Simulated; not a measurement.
# A YN/CaO heterostructure: alignment and tunnelling, part 5 of 6

Aim: the band alignment of YN/CaO and what a thin layer of the second crystal passes. The lead is YN rock salt(001) and the layer set into it CaO rock salt(001), on a common net of side 3.415 Å (-1.6 % and +0.0 % against typed lattice constants near PBE's). Layer spacings come from each crystal relaxed along the normal on that net, and the joins take the mean spacing. The first steps treat the bulk crystals alone. r2SCAN has lattice constants of its own, so the true strain differs.

r2SCAN DFT, plane waves, PAW files (the session's first sound run).

So far. Step 9 (Transmission through the layer, stack YN 8 / CaO 5 …): At the listed wavevectors the lead's channels close after -0.30 eV and open again at +0.20 eV (grid energies). At +0.40 eV, 0.2 eV over the upper of these grid energies, the mean transmission is 4.2e-4, and at -0.50 eV it is 3.6e-4. In the worse lead the potential repeats within 2.2 meV, which the program lets pass.

## (11) Aligning the bands

This step: Band offsets by the line-up of averaged potentials, r2SCAN DFT, plane waves, PAW files.

The middles of both crystals in the thickest stack are taken as bulk-like. The averaged potential there ties each bulk run's band edges to one scale.

Contents of align.yaml:

```yaml
offset:
  left: { bulk: { run: YN.run }, window: [6.761, 11.691], period: 2.4654 }
  right: { bulk: { run: CaO.run }, window: [23.081, 27.074], period: 2.3883 }
  interface: { run: b5.run, axis: 3 }
```

The run is started by

```console
$ dft align-bands align.yaml -- --threads 4 --pin off
```

Numbers of over 12 decimals in the logs are rounded to 6 here.

Log:

```text
valence offset -1.992 eV, conduction offset +1.671 eV (right less left)
  left: levels by r2scan on the potential of r2scan; from 6.76 to 11.69 Å its average varies by 0.0010 eV and climbs by -0.0006; the bulk's density to 0.00 %
  right: levels by r2scan on the potential of r2scan; from 23.08 to 27.07 Å its average varies by 0.0088 eV and climbs by -0.0066; the bulk's density to 0.00 %
  line-up +1.7432 eV
```

It took 0.08 s on 4 threads of Arm Neoverse V2, shared host.

This step gave:

```
valence-band offset                            : -1.992 eV
conduction-band offset                         : 1.671 eV
line-up of the mean potentials                 : 1.743 eV
climb of the potential across the left window  : -6.34e-4 eV
climb of the potential across the right window : -0.006570 eV
```

The valence offset is -1.99 eV. Inside the windows the averaged potential varies by 0.0088 eV at most, within the program's limit of 0.03 eV. By hand: the valence edge lies +7.267 eV from the mean potential in the first crystal and +3.533 eV in the second, and the means differ by +1.743 eV across the join, so the offset is (+3.533) − (+7.267) + (+1.743) = -1.992 eV.

## (12) The alignment as a diagram

This step: Band alignment, r2SCAN DFT, plane waves, PAW files.

No new run: the edges on one scale.

Band alignment, in eV, zero at the valence edge of the left side:

```
              conduction bottom  valence top
 YN (r2SCAN)               0.50         0.00
CaO (r2SCAN)               2.17        -1.99
```

## (13) Relaxation

This step: r2SCAN DFT, plane waves, PAW files.

The stack is relaxed at a fixed cell, since the spacings at the joins were only estimated. The total length stays as laid. The atoms in the middle of the lead are held.

Contents of input.yaml:

```yaml
crystal:
  lattice:
    - [3.415, 0.0, 0.0]
    - [0.0, 3.415, 0.0]
    - [1.7075, 1.7075, 31.6647336959]
  atoms:
    - { symbol: "N", position: [0.0, 0.0, 0.0] }
    - { symbol: "Y", position: [0.5, 0.5, 0.0] }
    - { symbol: "N", position: [0.4610704035, 0.4610704035, 0.0778591931] }
    - { symbol: "Y", position: [-0.0389295965, -0.0389295965, 0.0778591931] }
    - { symbol: "N", position: [-0.0778591931, -0.0778591931, 0.1557183861] }
    - { symbol: "Y", position: [0.4221408069, 0.4221408069, 0.1557183861] }
    - { symbol: "N", position: [0.3832112104, 0.3832112104, 0.2335775792] }
    - { symbol: "Y", position: [-0.1167887896, -0.1167887896, 0.2335775792] }
    - { symbol: "N", position: [-0.1557183861, -0.1557183861, 0.3114367723] }
    - { symbol: "Y", position: [0.3442816139, 0.3442816139, 0.3114367723] }
    - { symbol: "N", position: [0.3053520173, 0.3053520173, 0.3892959653] }
    - { symbol: "Y", position: [-0.1946479827, -0.1946479827, 0.3892959653] }
    - { symbol: "N", position: [-0.2335775792, -0.2335775792, 0.4671551584] }
    - { symbol: "Y", position: [0.2664224208, 0.2664224208, 0.4671551584] }
    - { symbol: "N", position: [0.2274928243, 0.2274928243, 0.5450143515] }
    - { symbol: "Y", position: [-0.2725071757, -0.2725071757, 0.5450143515] }
    - { symbol: O, position: [-0.3108282968, -0.3108282968, 0.6216565935] }
    - { symbol: Ca, position: [0.1891717032, 0.1891717032, 0.6216565935] }
    - { symbol: O, position: [0.1514590577, 0.1514590577, 0.6970818846] }
    - { symbol: Ca, position: [-0.3485409423, -0.3485409423, 0.6970818846] }
    - { symbol: O, position: [-0.3862535879, -0.3862535879, 0.7725071757] }
    - { symbol: Ca, position: [0.1137464121, 0.1137464121, 0.7725071757] }
    - { symbol: O, position: [0.0760337666, 0.0760337666, 0.8479324668] }
    - { symbol: Ca, position: [-0.4239662334, -0.4239662334, 0.8479324668] }
    - { symbol: O, position: [-0.461678879, -0.461678879, 0.9233577579] }
    - { symbol: Ca, position: [0.038321121, 0.038321121, 0.9233577579] }
kpoints:
  mp_grid: { grid: [8, 8, 1] }
scf:
  occupations: { method: fixed }
  max_iter: 120
hamiltonian:
  xc: r2scan
relax:
  f_tol: 0.03
  max_steps: 40
  constraints: [{ sites: [2, 3, 4, 5, 6, 7, 8, 9, 10, 11, 12, 13] }]
output:
  forces: true
```

The run is started by

```console
$ dft run input.yaml --threads 4 --pin off --max-ram 10240MiB --backend cpu --events-out ev --progress --plain --runs-dir out
```

Log:

```text
[...]
Crystal: 26 atoms, lattice volume = 369.281 Å³
Basis set: ecut = 500 eV, 9375 PW (Γ), exchange–correlation on 100×100×960 points (64 copies of the dense FFT grid, shifted against one another)
Bands: 130, of which v1, the nominal top of the filled ones, is band 104 counted from 1 (103 counted from 0)
Symmetry: 4 space group operations
k-points: 21 of 64
[...]
SCF iter   1: F=—  HF=-45957.182956 eV  |F-HF|=—  |Δ(HF+E_count)|=         —  Δρ=1.09e-2  dr2=6.32e-1  dr2_τ=1.04e0  ethr=1.77e-3  ⟨swp⟩=6.5  Hψ=9052  notcnv=0  defer=496
[...]
SCF iter   6: F=-45957.996743 eV  HF=-45957.996746 eV  |F-HF|=3.25e-6  |Δ(HF+E_count)|=   4.78e-8  Δρ=5.51e-5  dr2=1.16e-5  dr2_τ=1.32e-6  ethr=1.08e-8  ⟨swp⟩=2.1  Hψ=8422  notcnv=0
SCF 1 converged in 6 iterations: F = -45957.996743 eV  dr2 = 1.16e-5
[...]
relax step   1: F+E_penalty+E_count = -45957.99674317 eV  Δ(F+E_penalty+E_count) = +0.000e0 eV  max|allowed force component| = 3.177e-1 eV/Å  Δτ_max = 0.0000 Å  (6 SCF iters, dr2 threshold 2.25e-5 eV, accepted)
[...]
SCF iter   6: F=-45957.998766 eV  HF=-45957.998766 eV  |F-HF|=3.66e-7  |Δ(HF+E_count)|=   5.93e-7  Δρ=1.61e-5  dr2=9.32e-7  dr2_τ=1.74e-7  ethr=3.03e-9  ⟨swp⟩=4.0  Hψ=7695  notcnv=0
SCF 2 converged in 6 iterations: F = -45957.998766 eV  dr2 = 9.32e-7
relax step   2: F+E_penalty+E_count = -45957.99876555 eV  Δ(F+E_penalty+E_count) = -2.022e-3 eV  max|allowed force component| = 2.810e-1 eV/Å  Δτ_max = 0.0392 Å  (6 SCF iters, dr2 threshold 6.31e-6 eV, accepted)
SCF iter   1: F=—  HF=-45958.001375 eV  |F-HF|=—  |Δ(HF+E_count)|=         —  Δρ=1.07e-3  dr2=6.10e-3  dr2_τ=4.95e-2  ethr=3.02e-5  ⟨swp⟩=5.7  Hψ=6995  notcnv=0  defer=503
[...]
SCF iter   5: F=-45958.009975 eV  HF=-45958.009977 eV  |F-HF|=1.59e-6  |Δ(HF+E_count)|=   2.81e-6  Δρ=2.42e-5  dr2=2.59e-6  dr2_τ=4.39e-7  ethr=2.37e-9  ⟨swp⟩=4.0  Hψ=7888  notcnv=0
SCF 3 converged in 5 iterations: F = -45958.009975 eV  dr2 = 2.59e-6
relax step   3: F+E_penalty+E_count = -45958.00997538 eV  Δ(F+E_penalty+E_count) = -1.121e-2 eV  max|allowed force component| = 3.218e-2 eV/Å  Δτ_max = 0.0158 Å  (5 SCF iters, dr2 threshold 4.93e-6 eV, accepted)
SCF iter   1: F=—  HF=-45958.010207 eV  |F-HF|=—  |Δ(HF+E_count)|=         —  Δρ=3.33e-4  dr2=5.38e-4  dr2_τ=5.43e-3  ethr=3.23e-6  ⟨swp⟩=4.2  Hψ=4739  notcnv=0  defer=503
[...]
SCF iter   6: F=-45958.010231 eV  HF=-45958.010231 eV  |F-HF|=3.28e-9  |Δ(HF+E_count)|=   2.43e-8  Δρ=2.37e-6  dr2=1.72e-8  dr2_τ=2.29e-9  ethr=4.81e-11  ⟨swp⟩=4.0  Hψ=7778  notcnv=0
SCF 4 converged in 6 iterations: F = -45958.010231 eV  dr2 = 1.72e-8
relax step   4: F+E_penalty+E_count = -45958.01023109 eV  Δ(F+E_penalty+E_count) = -2.557e-4 eV  max|allowed force component| = 1.511e-2 eV/Å  Δτ_max = 0.0043 Å  (6 SCF iters, accepted)
[...]
SCF iter   2: F=-45958.010231 eV  HF=-45958.010231 eV  |F-HF|=1.19e-9  |Δ(HF+E_count)|=   1.82e-9  Δρ=1.18e-6  dr2=4.04e-9  dr2_τ=7.30e-10  ethr=8.29e-12  ⟨swp⟩=3.0  Hψ=5989  notcnv=0
SCF 5 converged in 2 iterations: F = -45958.010231 eV  dr2 = 4.04e-9
SCF converged after 2 iterations
Free energy (F): -45958.010231 eV
[...]
Internal energy: -45958.010231 eV  (E = F + TS)
E sigma→0 (E₀):  -45958.010231 eV
Fermi energy:    11.118352 eV
[...]
--- Forces (eV/Å), atoms counted from 1 ---
  atom   1  N      0.00005227     0.00005227     0.00405384
  atom   2  Y      0.00010310     0.00010310    -0.01512470
  atom   3  N     -0.00005450    -0.00005450    -0.07391269
  atom   4  Y     -0.00006134    -0.00006134     0.07358909
  atom   5  N     -0.00001606    -0.00001606     0.01694774
  atom   6  Y      0.00000297     0.00000297     0.00797470
  atom   7  N     -0.00000849    -0.00000849    -0.00147886
  atom   8  Y     -0.00000062    -0.00000062     0.00187626
  atom   9  N      0.00000849     0.00000849     0.00147886
  atom  10  Y      0.00000062     0.00000062    -0.00187626
  atom  11  N      0.00001606     0.00001606    -0.01694774
  atom  12  Y     -0.00000297    -0.00000297    -0.00797470
  atom  13  N      0.00005450     0.00005450     0.07391269
  atom  14  Y      0.00006134     0.00006134    -0.07358909
  atom  15  N     -0.00005227    -0.00005227    -0.00405384
  atom  16  Y     -0.00010310    -0.00010310     0.01512470
  atom  17  O      0.00002869     0.00002869    -0.00346216
  atom  18  Ca     0.00004164     0.00004164    -0.01044929
  atom  19  O      0.00000295     0.00000295     0.00518086
  atom  20  Ca    -0.00000273    -0.00000273     0.00266706
  atom  21  O      0.00000000     0.00000000     0.00000000
  atom  22  Ca    -0.00000000    -0.00000000     0.00000000
  atom  23  O     -0.00000295    -0.00000295    -0.00518086
  atom  24  Ca     0.00000273     0.00000273    -0.00266706
  atom  25  O     -0.00002869    -0.00002869     0.00346216
  atom  26  Ca    -0.00004164    -0.00004164     0.01044929
  max |Σ_I F_I| component: 5.20e-18 eV/Å
--- Relaxed structure (4 steps of the walk, 4 accepted, 0 SCFs on fresh bases) ---
  F+E_penalty+E_count = -45958.01023109 eV   max|allowed force component| = 1.511e-2 eV/Å
  atoms:
    - { symbol: N, position: [-0.000515927, -0.000515927, 0.00101757] }
    - { symbol: Y, position: [0.499759, 0.499759, 0.000468921] }
    - { symbol: N, position: [0.461070, 0.461070, 0.077859] }
    - { symbol: Y, position: [-0.038930, -0.038930, 0.077859] }
    - { symbol: N, position: [-0.077859, -0.077859, 0.155718] }
    - { symbol: Y, position: [0.422141, 0.422141, 0.155718] }
    - { symbol: N, position: [0.383211, 0.383211, 0.233578] }
    - { symbol: Y, position: [-0.116789, -0.116789, 0.233578] }
    - { symbol: N, position: [-0.155718, -0.155718, 0.311437] }
    - { symbol: Y, position: [0.344282, 0.344282, 0.311437] }
    - { symbol: N, position: [0.305352, 0.305352, 0.389296] }
    - { symbol: Y, position: [-0.194648, -0.194648, 0.389296] }
    - { symbol: N, position: [-0.233578, -0.233578, 0.467155] }
    - { symbol: Y, position: [0.266422, 0.266422, 0.467155] }
    - { symbol: N, position: [0.228009, 0.228009, 0.543997] }
    - { symbol: Y, position: [-0.272266, -0.272266, 0.544545] }
    - { symbol: O, position: [-0.310597, -0.310597, 0.621195] }
    - { symbol: Ca, position: [0.189092, 0.189092, 0.621817] }
    - { symbol: O, position: [0.151354, 0.151354, 0.697294] }
    - { symbol: Ca, position: [-0.348567, -0.348567, 0.697135] }
    - { symbol: O, position: [-0.386254, -0.386254, 0.772507] }
    - { symbol: Ca, position: [0.113746, 0.113746, 0.772507] }
    - { symbol: O, position: [0.076139, 0.076139, 0.847720] }
    - { symbol: Ca, position: [-0.423941, -0.423941, 0.847880] }
    - { symbol: O, position: [-0.461910, -0.461910, 0.923820] }
    - { symbol: Ca, position: [0.038401, 0.038401, 0.923198] }
```

Run time: 1.8 min. Hardware: 4 threads; peak memory 2.7 GiB; 7.1 min of CPU time.

Relaxation path:

```
step  energy less that of the first step (eV)  largest force component (eV/Å)
   1                                   0.0000                          0.3177
   2                                  -0.0020                          0.2810
   3                                  -0.0132                          0.0322
   4                                  -0.0135                          0.0151
```

The atoms that moved most (Å):

```
atom     dx     dy      dz  length
 N15  0.000  0.000  -0.032   0.032
  N1  0.000  0.000   0.032   0.032
 Y16  0.000  0.000  -0.015   0.015
  Y2  0.000  0.000   0.015   0.015
 O25  0.000  0.000   0.015   0.015
 O17  0.000  0.000  -0.015   0.015
 O19  0.000  0.000   0.007   0.007
 O23  0.000  0.000  -0.007   0.007
```

The relaxed structure:

```cif
data_structure
_symmetry_space_group_name_H-M 'P 1'
_symmetry_Int_Tables_number 1
_cell_length_a 3.4150
_cell_length_b 3.4150
_cell_length_c 31.7567
_cell_angle_alpha 86.918
_cell_angle_beta 86.918
_cell_angle_gamma 90.000
_cell_volume 369.28
loop_
_atom_site_label
_atom_site_type_symbol
_atom_site_fract_x
_atom_site_fract_y
_atom_site_fract_z
_atom_site_occupancy
N1 N 0.99948 0.99948 0.00102 1
Y2 Y 0.49976 0.49976 0.00047 1
N3 N 0.46107 0.46107 0.07786 1
Y4 Y 0.96107 0.96107 0.07786 1
N5 N 0.92214 0.92214 0.15572 1
Y6 Y 0.42214 0.42214 0.15572 1
N7 N 0.38321 0.38321 0.23358 1
Y8 Y 0.88321 0.88321 0.23358 1
N9 N 0.84428 0.84428 0.31144 1
Y10 Y 0.34428 0.34428 0.31144 1
N11 N 0.30535 0.30535 0.38930 1
Y12 Y 0.80535 0.80535 0.38930 1
N13 N 0.76642 0.76642 0.46716 1
Y14 Y 0.26642 0.26642 0.46716 1
N15 N 0.22801 0.22801 0.54400 1
Y16 Y 0.72773 0.72773 0.54455 1
O17 O 0.68940 0.68940 0.62119 1
Ca18 Ca 0.18909 0.18909 0.62182 1
O19 O 0.15135 0.15135 0.69729 1
Ca20 Ca 0.65143 0.65143 0.69713 1
O21 O 0.61375 0.61375 0.77251 1
Ca22 Ca 0.11375 0.11375 0.77251 1
O23 O 0.07614 0.07614 0.84772 1
Ca24 Ca 0.57606 0.57606 0.84788 1
O25 O 0.53809 0.53809 0.92382 1
Ca26 Ca 0.03840 0.03840 0.92320 1
```

Numbers from this step:

- free energy: -45958.0102 eV
- Fermi energy: 11.12 eV

The largest force component on a free atom ends at 0.015 eV/Å.

(Continued in part 6 of 6.)

[Logs are printed without paths, hosts, clocks, repeated set-up lines and the standing remarks that a program may print on its own settings, such as how far it seeks lower states.]

[Hosts, paths, dates, database ids (printed as entryN), source tags and the programs' standing remarks are cut or masked in the printed files.]
